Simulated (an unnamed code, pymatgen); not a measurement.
## From a powder pattern to the unit cell

A single-phase powder gives the lines below with neutrons of λ = 2.41 Å (absorption by B left out). Its formula is Ga2Re2B3. Its calculated density is 11.14 g/cm³.

Simulated with pymatgen: kinematic powder neutron diffraction, constant wavelength, bound coherent scattering lengths of natural elements, Lorentz factor 1/(sin² θ cos θ), nuclear scattering alone; isotropic B of 0.35 Å² (Re), 0.44 Å² (Ga) and 0.76 Å² (B). In this Laue class inequivalent planes fall at the same angle; a line is named by one strong member, which may differ between radiations. Listed are lines of intensity 1 or more between 5° and 90°.

```tsv
2θ (°)	I
13.127	32.5
26.431	6.1
54.417	5.4
55.835	10.8
58.800	24.3
65.026	100.0
67.750	20.1
74.090	7.9
77.693	97.6
85.769	16.9
86.605	30.5
```

Find the lattice, the cell and the symmetry.

The lines index on hexagonal axes, where 1/d² = 4(h² + hk + k²)/(3a²) + l²/c². Least squares over the listed lines gives 4/(3a²) = 0.149968 and 1/c² = 0.001000 Å⁻².

```
2θ (°)  1/d² obs     hkl  1/d² calc
13.127   0.00900     003    0.00900
26.431   0.03599     006    0.03599
54.417   0.14398  0 0 12    0.14398
55.835   0.15097     101    0.15097
58.800   0.16597     104    0.16597
65.026   0.19896     107    0.19896
67.750   0.21396     018    0.21396
74.090   0.24995  1 0 10    0.24995
77.693   0.27095  0 1 11    0.27095
85.769   0.31894  1 0 13    0.31894
86.605   0.32395  0 0 18    0.32395
```

Cell: a = 2.9817 Å, c = 31.6251 Å; volume 243.5 Å³.

All indices obey -h+k+l=3n, so the lattice is rhombohedrally centred (R). The space group sets no further condition on zones or rows. Absences alone leave R3, R-3, R32, R3m and R-3m; intensities must choose among them.

Z = ρV/(1.6605 M) = 11.14 × 243.5/(1.6605 × 544.29) = 3.00, so Z = 3.

Structure used (Ga2Re2B3, R-3m (no. 166)):

| site | atom | x | y | z |
| --- | --- | --- | --- | --- |
| 6c | Re | 0 | 0 | 0.9513 |
| 6c | Ga | 0 | 0 | 0.7838 |
| 3b | B | 2/3 | 1/3 | 5/6 |
| 6c | B | 0 | 0 | 0.6668 |

The structure is made up (other elements in a known structure type) and was relaxed with DFT (PBE) in that symmetry; it need not be stable.

Measured cost of the runs behind these results (Ga2Re2B3), all on 4 threads of Intel Xeon Platinum 8488C (Sapphire Rapids), shared host:

| program | run | level | atoms | k-mesh | cutoff | wall time |
| --- | --- | --- | --- | --- | --- | --- |
| pymatgen | neutron powder pattern | – | – | – | – | 1.7 s |
| unnamed code | cell relaxation | PBE | 7 | 10×10×10 | 420 eV | 74 s |

[Logs are printed without paths, hosts, clocks, repeated set-up lines and the standing remarks that a program may print on its own settings, such as how far it seeks lower states.]

[A formula made up here can match a known compound.]
